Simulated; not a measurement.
# Mg chain started as a dimerised line: period, moment and channels by functional, part 2 of 4

Wanted: the relaxed geometry and the open channels of the Mg chain started as a dimerised line, by several methods.

DFT PBE, plane waves, PAW; relaxation of a chain's period (the session's first sound run).

So far. Step 2 (Relaxing the period, level PBE, cutoff 420 eV): The cell's length comes to 6.185 Å with no moment. The two atoms stand evenly on a line, so the true period is half of it. That is +15 % against the start, more than a small adjustment.

## 3. The wire at its relaxed period, level PBE, k-mesh 1×1×13

This step: DFT PBE, plane waves, PAW; channels and complex bands of a perfect chain.

At the relaxed period the Bloch states of the perfect chain are found at each energy: those that move forward count the open channels, and those that decay describe how a disturbance dies away inside the wire itself. An energy step of 0.035 eV is under the 0.039 eV that the program asks for its thermal average at 300 K.

Contents of input.yaml:

```yaml
crystal:
  lattice:
    - [7.5, 0.0, 0.0]
    - [0.0, 7.5, 0.0]
    - [0.0, 0.0, 6.1849129093]
  atoms:
    - { symbol: Mg, position: [0.5, 0.5, 0.975000716] }
    - { symbol: Mg, position: [0.5, 0.5, 0.474999284] }
kpoints:
  mp_grid: { grid: [1, 1, 13] }
  band_path: { path: ["Γ", Z], npoints: 60 }
scf:
  occupations: { method: fermi_dirac, width: 0.05 }
hamiltonian:
  xc: pbe
output:
  transmission:
    e_range: [-2, 2]
    de: 0.035
    kmesh: [1, 1]
    reduced_basis: true
    leads: [[0, 0]]
  dos: { projected: true, e_range: [-6, 4] }
  write_potential: true
  write_density: true
  volumetric_format: npy
  elf: true
```

The run is started by

```bash
$ dft run input.yaml --threads 4 --pin off --max-ram 8192MiB --backend cpu --events-out ev --progress --plain --runs-dir out
```

Numbers of over 12 decimals in the logs are rounded to 6 here.

Log:

```text
Warning: the atoms were moved onto the symmetric positions of the space group found under crystal.symmetry.tolerance 1.0e-5 (fractional; no operation is sought that the atoms, as they stand in a round, miss by more than twice it, and no atom is moved by as much as it), and the run uses the moved positions. Before a round's move an operation carried an atom to 8.86e-6 Å from where it should land, the largest such dist [...]
[...]
Crystal: 2 atoms, lattice volume = 347.901 Å³
Basis set: ecut = 420 eV, 6821 PW (Γ)
Bands: 14, of which v1, the nominal top of the filled ones, is band 10 counted from 1 (9 counted from 0)
Symmetry: 32 space group operations
[...]
k-points: 7 of 13
[...]
SCF iter   1: F=—  HF=-3845.233287 eV  |F-HF|=—  |Δ(HF+E_count)|=         —  Δρ=2.44e-3  dr2=3.88e-2  ethr=1.77e-3  ⟨swp⟩=6.6  Hψ=603  notcnv=0
[...]
SCF iter   6: F=-3845.232385 eV  HF=-3845.232385 eV  |F-HF|=3.90e-8  |Δ(HF+E_count)|=   6.65e-7  Δρ=2.60e-6  dr2=3.79e-8  ethr=5.00e-10  ⟨swp⟩=3.3  Hψ=344  notcnv=0
SCF 1 converged in 6 iterations: F = -3845.232385 eV  dr2 = 3.79e-8
[...]
NSCF: frozen V_eff on 61 k-points
transmission: 8 of 48 steps passed
transmission: 16 of 48 steps passed
[...]
transmission: 48 of 48 steps passed
WARN: The output density's exchange-correlation potential varies sharply where the density is thin. Do not read a vacuum level from v_tot or v_xc, or from such a field of the output density. On a cell that repeats whose density bears no net charge and no dipole along the vacuum's axis use v_es (v_loc + v_h of the components); under efield.dipole_correction with no amplitude use v_es + v_field, which holds any externa [...]
Second SCF, for the conductance: iteration 1, dr2 6.665e-6 eV
Second SCF, for the conductance: iteration 2, dr2 2.362e-6 eV
Second SCF, for the conductance: iteration 3, dr2 1.258e-8 eV
transmission: 8 of 48 steps passed
transmission: 16 of 48 steps passed
[...]
transmission: 48 of 48 steps passed
SCF converged after 6 iterations
Free energy (F): -3845.232385 eV
[...]
Internal energy: -3845.230470 eV  (E = F + TS)
E sigma→0 (E₀):  -3845.231428 eV
Entropy (-TS):   -0.001914 eV (-0.957 meV/atom)
Fermi energy:    -1.062279 eV
[...]
--- Band table (eV; the first three rows and the last of 7) ---
  k-point 0: bands = [... 6 lower, -45.0185, -44.9958, -4.8515, -1.2553, -0.7811, -0.7811, -0.7368, 0.5896]
  k-point 1: bands = [... 6 lower, -45.0181, -44.9961, -4.8282, -1.6076, -0.7590, -0.7590, -0.3466, 0.6125]
  k-point 2: bands = [... 6 lower, -45.0172, -44.9971, -4.7583, -2.0967, -0.6924, -0.6924, 0.2544, 0.6811]
  k-point 6: bands = [... 6 lower, -45.0085, -45.0058, -4.0169, -3.7181, 0.0168, 0.0168, 0.3045, 0.3045]
--- Transmission ---
  basis      : 497 plane waves across, 8 finite elements along
  points     : 1, standing for a mesh of 1 x 1
  filling    : by a second SCF (3 iterations) under fermi_dirac of width 0.025852 eV on a mesh of 1 x 1 x 54, whose Fermi level is -1.047881 eV
  energies   : 115 from -2.000000 to 1.990000 eV about the Fermi level, 0.035000 eV apart; the leads are filled to 0.000000 eV, and channels, transmission and decay are at -0.005000 eV
  crystal 0  : Mg2, at the sites [0, 0], period 6.1849 Å: whole cells are its period
    offset         : up to 0.0000 Å between an atom of the period and one for which it stands
    filled         : 0.1 meV over the level at which it is neutral
    channels       : 0.000000e0 a spin
    conductance    : 5.5665e10 S/m² at 300 K; may be off by some 0.4 % by where its bands' edges are placed, 0.2 % from the distance to neutral
    slowest decay  : 0.0344 /Å at (0.0000, 0.0000)
```

Wall time 26 s (4 threads of Arm Neoverse V2, shared host); peak memory 0.56 GiB.

Numbers from this step:

| Quantity | Value |
| --- | --- |
| energy at zero smearing | -3845.2314 eV |
| channels at the energy nearest the Fermi level, one spin | 0 |
| conductance of the lead as this run defines it | 4.04e-4 G₀ |
| slowest decay in the lead at the energy nearest the Fermi level | 0.0344 Å⁻¹ |
| band gap | 0.4741 eV |

Table of open channels of the lead, one spin by energy, zero at the Fermi level:

energy (eV), open channels of the lead, one spin and a bar:
```
    -2.00       1.00 ########
    -1.90       1.00 ########
    -1.79       1.00 ########
    -1.69       1.00 ########
    -1.58       1.00 ########
    -1.48       1.00 ########
    -1.37       1.00 ########
    -1.23       1.00 ########
    -1.12       1.00 ########
    -1.02       1.00 ########
    -0.92       1.00 ########
    -0.81       1.00 ########
    -0.70       1.00 ########
    -0.60       1.00 ########
    -0.49       1.00 ########
    -0.39       1.00 ########
    -0.28       1.00 ########
    -0.18       0.00 
    -0.07       0.00 
    -0.01       0.00 
     0.07       0.00 
     0.17       0.00 
     0.28       2.00 ###############
     0.38       3.00 ######################
     0.48       3.00 ######################
     0.59       3.00 ######################
     0.69       3.00 ######################
     0.80       3.00 ######################
     0.91       3.00 ######################
     1.01       3.00 ######################
     1.11       3.00 ######################
     1.22       3.00 ######################
     1.36       3.00 ######################
     1.47       3.00 ######################
     1.57       3.00 ######################
     1.68       4.00 ##############################
     1.78       4.00 ##############################
     1.89       4.00 ##############################
     1.99       4.00 ##############################
```

The slowest values at each energy, most degenerate partners merged, listed up to 1.5 1/Å. Table of Im kz of the slowest decaying states by energy, zero at the Fermi level:

```csv
energy (eV),decay 1 (Å⁻¹),decay 2 (Å⁻¹),decay 3 (Å⁻¹),decay 4 (Å⁻¹)
-2.000,0.790,0.975,1.10,1.28
-1.790,0.752,0.947,1.07,1.26
-1.615,0.720,0.923,1.05,1.24
-1.405,0.678,0.893,1.02,1.22
-1.195,0.634,0.862,0.996,1.19
-0.985,0.587,0.830,0.968,1.17
-0.810,0.544,0.802,0.943,1.15
-0.600,0.488,0.767,0.914,1.13
-0.390,0.425,0.730,0.883,1.10
-0.215,0.364,0.698,0.857,1.08
-0.005,0.0344,0.274,0.658,0.824
0.205,0.0282,0.131,0.615,0.790
0.415,0.568,0.754,1.00,1.09
0.590,0.526,0.723,0.978,1.06
0.800,0.471,0.683,0.949,1.04
1.010,0.408,0.642,0.919,1.01
1.185,0.347,0.605,0.894,0.987
1.395,0.254,0.557,0.862,0.958
1.605,0.0932,0.505,0.830,0.928
1.815,0.447,0.796,0.898,0.960
```

Electronic bands along the path, in eV, zero at the Fermi level:

```csv
point,band 9,band 10,band 11,band 12,band 13,band 14
Γ,-3.79,-0.19,0.28,0.28,0.33,1.65
halfway,-3.54,-1.61,0.52,0.52,1.89,2.12
Z,-2.81,-2.81,1.22,1.22,1.22,1.22
```

The electronic bands as a text plot (rows in eV):

```
    2.1 |                           +++++++++
    1.9 |                  ++++++++++++++++  ++++++
    1.6 |++++++++++++++++++  +++                   ++++++
    1.4 |                ++++                            +++++++
    1.1 |             +++                                 +++++++
    0.9 |         ++++                           +++++++++
    0.6 |     ++++                  +++++++++++++
    0.4 |+++++++++++++++++++++++++++
    0.1 |
   -0.1 |***
   -0.4 |   *****
   -0.6 |        *****
   -0.9 |             ****
   -1.1 |                 ****
   -1.4 |                     ******
   -1.6 |                           ****
   -1.9 |                               ******
   -2.2 |                                     *****
   -2.4 |                                          ******
   -2.7 |                                                ********
   -2.9 |                                                 *******
   -3.2 |                                         ********
   -3.4 |                            *************
   -3.7 |****************************
         Γ                                                      Z
```

ELF in the ca plane at fractional y = 0.500, with atoms of Mg within 0.2 Å of it. It is the smooth field of the valence electrons, not physical close to the nuclei.

Ten even steps from '_' (0.01) to '@' (0.97), each cell a mean:
```
__________________________________
__________________________________
____........__________......______
..::::::::::::......::::::::::::..
--==++++++++==----====++++++====--
++**##%%%%##**++==++**##%%####++==
::++%%@@@@%%++::::--**@@@@@@##==::
__..**@@@@##..__..__--%%@@@@==....
--..--@@@@==..--==--..##@@%%::::==
----::%%@@--::--::--..++@@##..--::
--::::@@@@--::------..**@@##..----
::..++@@@@**..::::....%%@@%%--..::
..--##@@@@%%==..__..++@@@@@@**::__
==**%%%%%%%%**====++##%%%%%%##++==
==++********++====++++********++==
::----====----::::::----====----::
..................................
__________________________________
__________________________________
__________________________________
```
Columns run along c (6.2 Å), rows up along a (7.5 Å). Atoms in or near the plane, at fractional coordinates: Mg at (0.98, 0.50), Mg at (0.48, 0.50).

Electrostatic potential energy in the ca plane at fractional y = 0.500, with atoms of Mg within 0.2 Å of it. With pseudopotentials it is smooth inside the atoms' cores, unlike the true potential.

Ten even steps from '_' (-56 eV) to '@' (1 eV), each cell a mean:
```
@@@@@@@@@@@@@@@@@@@@@@@@@@@@@@@@@@
@@@@@@@@@@@@@@@@@@@@@@@@@@@@@@@@@@
@@@@@@@@@@@@@@@@@@@@@@@@@@@@@@@@@@
@@@@@@@@@@@@@@@@@@@@@@@@@@@@@@@@@@
@@@@@@@@@@@@@@@@@@@@@@@@@@@@@@@@@@
@@@@@@@@@@@@@@@@@@@@@@@@@@@@@@@@@@
%%@@@@@@@@@@@@@@%%@@@@@@@@@@@@@@%%
##%%@@@@@@@@%%######%%@@@@@@@@%%##
::**%%@@@@%%##--..==##@@@@@@%%++..
__==%%@@@@%%++______**@@@@@@##..__
__++%%@@@@%%++____::##@@@@@@##--__
++##@@@@@@@@%%++==**%%@@@@@@%%##++
%%%%@@@@@@@@@@%%%%%%@@@@@@@@@@%%%%
@@@@@@@@@@@@@@@@@@@@@@@@@@@@@@@@@@
@@@@@@@@@@@@@@@@@@@@@@@@@@@@@@@@@@
@@@@@@@@@@@@@@@@@@@@@@@@@@@@@@@@@@
@@@@@@@@@@@@@@@@@@@@@@@@@@@@@@@@@@
@@@@@@@@@@@@@@@@@@@@@@@@@@@@@@@@@@
@@@@@@@@@@@@@@@@@@@@@@@@@@@@@@@@@@
@@@@@@@@@@@@@@@@@@@@@@@@@@@@@@@@@@
```
Columns run along c (6.2 Å; values clipped at the 3rd and 97th percentile), rows up along a (7.5 Å). Atoms in or near the plane, at fractional coordinates: Mg at (0.98, 0.50), Mg at (0.48, 0.50).

Valence density in the ca plane at fractional y = 0.500, with atoms of Mg within 0.2 Å of it. It is the smooth field of the valence electrons, not physical close to the nuclei.

Ten steps, logarithmic in the rise over the least value, from '_' (0 e/Å³) to '@' (24 e/Å³), each cell a mean:
```
__________________________________
__________________________________
__________________________________
__________________________________
__________________________________
__________________________________
__________________________________
..____________......____________..
**::..______::++##==..______..--**
@@++........--%%@@##::........**@@
%%==..____..--##%%**....____..++%%
--..________..--==::__________..==
__________________________________
__________________________________
__________________________________
__________________________________
__________________________________
__________________________________
__________________________________
__________________________________
```
Columns run along c (6.2 Å), rows up along a (7.5 Å). Atoms in or near the plane, at fractional coordinates: Mg at (0.98, 0.50), Mg at (0.48, 0.50).

By hand: the program gives 5.5665 × 10^10 S/m² over the cell's cross-section of 56.25 Å² = 5.625 × 10^-19 m², so one cell conducts 3.131 × 10^-8 S. Divided by G0 = 2e²/h = 7.748 × 10^-5 S this is 4.0e-4 G0, a resistance of 31937 kΩ.

At the computed energy nearest the Fermi level there are 0 channels a spin, and the thermal average gives 4.0e-4 G₀; the gap is 0.47 eV.

## 4. Relaxation of atoms and period

This step: DFT LDA, plane waves, PAW; relaxation of a chain's period.

The relaxation is repeated under another functional. LDA has no gradient terms and tends to overbind, so it marks the short end of the likely bond lengths.

Contents of input.yaml:

```yaml
crystal:
  lattice:
    - [7.5, 0.0, 0.0]
    - [0.0, 7.5, 0.0]
    - [0.0, 0.0, 5.358]
  atoms:
    - { symbol: Mg, position: [0.5, 0.5, 0.0], spin: 0.5 }
    - { symbol: Mg, position: [0.5, 0.5, 0.45], spin: 0.5 }
magnetization:
  spin_polarized: true
kpoints:
  mp_grid: { grid: [1, 1, 15] }
scf:
  occupations: { method: fermi_dirac, width: 0.05 }
hamiltonian:
  xc: lda
relax:
  cell: { fix: [a, b, alpha, beta, gamma] }
  max_steps: 60
```

Log:

```text
[...]
Crystal: 2 atoms, lattice volume = 301.387 Å³
Basis set: ecut = 420 eV, 5929 PW (Γ)
Bands: 15, of which v1, the nominal top of the filled ones, is band 10 counted from 1 (9 counted from 0)
Symmetry: 16 space group operations
[...]
k-points: 8 of 15
[...]
Starting moments: Σ|m| = 1 μB on 2 of 2 sites
[...]
0.000000      -0.256151       0.000000
        0.000000       0.000000       0.043468
  P = ⅓ Tr σ = -0.1563 GPa (-1.563 kbar)
--- Relaxed structure (5 steps of the walk, 5 accepted, 1 SCFs on fresh bases) ---
[...]
cell:  # Å, volume = 341.7723 Å³
    - [7.5, 0.0, 0.0]
    - [0.0, 7.5, 0.0]
    - [0.0, 0.0, 6.075952]
  atoms:
    - { symbol: Mg, position: [0.5, 0.5, -0.025003] }
    - { symbol: Mg, position: [0.5, 0.5, 0.475003] }
[key lines of the parts left out:]
SCF converged after 5 iterations
Magnetization: -0.0000 μB (10.0000 up, 10.0000 down)
Free energy (F): -3800.455584 eV
Fermi energy:    -1.157832 eV
```

Run time: 6.3 s. Hardware: 4 threads; peak memory 0.46 GiB; 23 s of CPU time.

Step by step:

```csv
step,energy less that of the first step (eV),largest force component (eV/Å),pressure (GPa),volume (Å³)
1,0.0000,2.4628,1.04,301.39
2,-0.4152,0.3684,0.64,307.65
3,-0.5784,0.1929,0.22,322.72
4,-0.6416,0.0297,-0.10,337.79
5,-0.6445,0.0001,-0.16,341.77
6*,-0.6461,0.0001,-0.16,341.77
```

Relaxation steps marked * repeat the geometry before them on a plane-wave basis chosen anew for their cell, so energy and pressure can jump there.

The run keeps the 16 symmetry operations that it works with, so distortions that break them were not tested.

```csv
cell as run,before,after,change
c (Å),5.358,6.076,+13.4 %
```

The atoms that moved most (Å, along periodic axes as changes of fractional coordinates times the final cell, across vacuum about the mean position):

```csv
atom,dx,dy,dz,length
Mg1,0.000,0.000,-0.152,0.152
Mg2,0.000,0.000,0.152,0.152
```

The relaxed structure:

```xyz
2
Lattice="7.5000 0.0000 0.0000 0.0000 7.5000 0.0000 0.0000 0.0000 6.0760" Properties=species:S:1:pos:R:3
Mg    3.7500    3.7500   -0.1519
Mg    3.7500    3.7500    2.8861
```

The cell's length comes to 6.076 Å, -1.8 % against the first run, with no moment. The two atoms stand evenly on a line, so the true period is half of it. That is +13 % against the start, more than a small adjustment.

The cell grew by 13.4 % in its periodic edges. First to last step the energy falls by 0.646 eV, across changes of basis; the largest move, 0.15 Å, is that of Mg1 and 1 other atom alike.

## 5. The perfect wire, level LDA, k-mesh 1×1×14

This step: DFT LDA, plane waves, PAW; channels and complex bands of a perfect chain.

The channels are counted again under LDA, at the period that it gave.

Contents of input.yaml:

```yaml
crystal:
  lattice:
    - [7.5, 0.0, 0.0]
    - [0.0, 7.5, 0.0]
    - [0.0, 0.0, 6.0759521167]
  atoms:
    - { symbol: Mg, position: [0.5, 0.5, 0.974996737] }
    - { symbol: Mg, position: [0.5, 0.5, 0.475003263] }
kpoints:
  mp_grid: { grid: [1, 1, 14] }
  band_path: { path: ["Γ", Z], npoints: 60 }
scf:
  occupations: { method: fermi_dirac, width: 0.05 }
hamiltonian:
  xc: lda
output:
  transmission:
    e_range: [-2, 2]
    de: 0.035
    kmesh: [1, 1]
    reduced_basis: true
    leads: [[0, 0]]
  dos: { projected: true, e_range: [-6, 4] }
```

Log:

```text
[...]
Crystal: 2 atoms, lattice volume = 341.772 Å³
Basis set: ecut = 420 eV, 6669 PW (Γ)
Bands: 14, of which v1, the nominal top of the filled ones, is band 10 counted from 1 (9 counted from 0)
Symmetry: 32 space group operations
[...]
k-points: 8 of 14
[...]
k-point 7: bands = [... 6 lower, -45.1054, -45.1054, -4.0032, -4.0032, 0.0407, 0.0407, 0.0407, 0.0407]
--- Transmission ---
  basis      : 497 plane waves across, 8 finite elements along
  points     : 1, standing for a mesh of 1 x 1
[...]
crystal 0  : Mg2, at the sites [0, 0], period 6.0760 Å: whole cells are its period
[...]
filled         : 0.0 meV over the level at which it is neutral
    channels       : 0.000000e0 a spin
[...]
slowest decay  : 0.0318 /Å at (0.0000, 0.0000)
[key lines of the parts left out:]
SCF converged after 6 iterations
Free energy (F): -3800.455337 eV
Fermi energy:    -1.156087 eV
```

Elapsed: 25 s, on 4 threads; peak memory 0.53 GiB.

Table of open channels of the lead, one spin by energy, zero at the Fermi level:

energy (eV), open channels of the lead, one spin and a bar:
```
   -2.000       1.00 ########
   -1.790       1.00 ########
   -1.615       1.00 ########
   -1.405       1.00 ########
   -1.195       1.00 ########
   -0.985       1.00 ########
   -0.810       1.00 ########
   -0.600       1.00 ########
   -0.390       1.00 ########
   -0.215       1.00 ########
   -0.005       0.00 
    0.205       0.00 
    0.415       3.00 ######################
    0.590       3.00 ######################
    0.800       3.00 ######################
    1.010       3.00 ######################
    1.185       3.00 ######################
    1.395       3.00 ######################
    1.605       4.00 ##############################
    1.815       4.00 ##############################
```

At the computed energy nearest the Fermi level there are 0 channels a spin, and the thermal average gives 0.00318 G₀; the gap is 0.37 eV.

(Continued in part 3 of 4.)

[Logs are printed without paths, hosts, clocks, repeated set-up lines and the standing remarks that a program may print on its own settings, such as how far it seeks lower states.]

[Hosts, paths, dates, database ids (printed as entryN), source tags and the programs' standing remarks are cut or masked in the printed files.]
